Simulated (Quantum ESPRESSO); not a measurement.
**AlN, zinc blende: the electronic dielectric constant against change of volume**

How does ε∞, from linear response (ph.x, fixed occupations, ions clamped), follow the change of volume?

Calculated with Quantum ESPRESSO 7.5, PBEsol, GBRV 1.5 ultrasoft potentials, cutoff 680 eV, Fermi–Dirac smearing 0.02 eV, k-mesh 11×11×11, no spin polarisation, no spin-orbit coupling.

Reference cell, relaxed at zero pressure with PBEsol (F-43m): a = 3.0967 Å, b = 3.0967 Å, c = 3.0967 Å, α = 60.00°, β = 60.00°, γ = 60.00°.

```
atom       x       y       z
  Al  0.0000  0.0000  0.0000
   N  0.7500  0.7500  0.7500
```

| change of volume (%) | V (Å³/atom) | ε∞ | gap (eV) |
| --- | --- | --- | --- |
| −6 | 9.869 | 4.547 | 3.202 |
| −4 | 10.079 | 4.580 | 3.194 |
| 0 | 10.499 | 4.651 | 3.177 |
| 2 | 10.709 | 4.691 | 3.168 |
| 4 | 10.919 | 4.732 | 3.159 |
| 6 | 11.129 | 4.775 | 3.149 |

**Question.** Give the ε∞ and the long-wavelength refractive index at x = -2, a row left out above (x is the first column).

Least squares with ε = e0 + e1 x + e2 x² gives e0 = 4.6516, e1 = 0.019007 and e2 = 0.0002655. At x = -2 this is 4.615, so n = √ε = 2.148. The run itself gives 4.614, so the estimate misses by 0.001, a rounding's worth.

Along the table the mean ε∞ rises wherever the smallest gap falls, which need not be its cause. Semilocal functionals tend to give ε∞ too large, the k-mesh wasn't converged for it (a zone-centred mesh of this size overestimates it where the gap is small), and polar lattice vibrations add to the static constant, which isn't calculated here.

Measured cost of this study's runs, whether or not they are used above (Quantum ESPRESSO's pw.x, PBEsol, AlN, 2 atoms, k-mesh 11×11×11, cutoff 680.3 eV), all on 4 MPI ranks of Arm Neoverse V1, shared host:

| run | runs | wall time |
| --- | --- | --- |
| cell relaxation | 1 | 5.9 s |
| relaxation of atoms, bands at fixed density and linear response | 7 | 12 to 17 s each |

[Logs are printed without paths, hosts, clocks, repeated set-up lines and the standing remarks that a program may print on its own settings, such as how far it seeks lower states.]
